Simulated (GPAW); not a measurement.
# Polarising 1T-HfTe2 monolayer with a field along the normal

The dipole of the cell at several fields, atoms fixed. What does the strongest field give, and what length does the slope stand for?

Set-up. GPAW 26.7.0, plane waves (400 eV), PAW setups, PBE, 9×9 mesh, a dipole layer in the vacuum; geometry relaxed without an applied field with GPAW. The cell's area is 13.69 Å², and e/ε0 = 180.95 V Å.

Results, with one row withheld:

```tsv
field (V/Å)	dipole (e Å)
−0.2	−0.0915
−0.1	−0.0457
−0.05	−0.0229
0.05	0.0229
0.1	0.0457
0.2	0.0915
0.3	?
```

Q: What is the dipole at 0.3 V/Å?

A: A line through the 6 points has the slope α = 0.457 e Å per V/Å and the intercept p₀ = 0.0000 e Å (r.m.s. residual 3.1e−05). At 0.3 V/Å it gives p = 0.0000 + 0.457 × 0.3 = 0.1372 e Å; the run gives 0.1372 e Å, so the response stays linear to 0.0 % of the induced part. Dividing by ε0 and the area: α/(ε0 A) = 0.457 × 180.95 / 13.69 = 6.04 Å, against 3.54 Å between the outer nuclei.

**Limits.** This is the electronic response alone; ions that move would add to it in polar layers. No run was spin-polarised, so magnetic states weren't tested. Spin-orbit coupling is left out, which matters for the heavier atoms here.

Wall times in the study that this comes from, which may hold more runs than are used here (GPAW, PBE, HfTe2, 3 atoms, k-mesh 9×9), all on 1 thread of Arm Neoverse V2, shared host:

| run | cutoff | runs | wall time |
| --- | --- | --- | --- |
| relaxation | 600 eV | 1 | 5.7 min |
| whole script | 400 eV | 8 | 23 to 83 s each |

[Logs are printed without paths, hosts, clocks, repeated set-up lines and the standing remarks that a program may print on its own settings, such as how far it seeks lower states.]
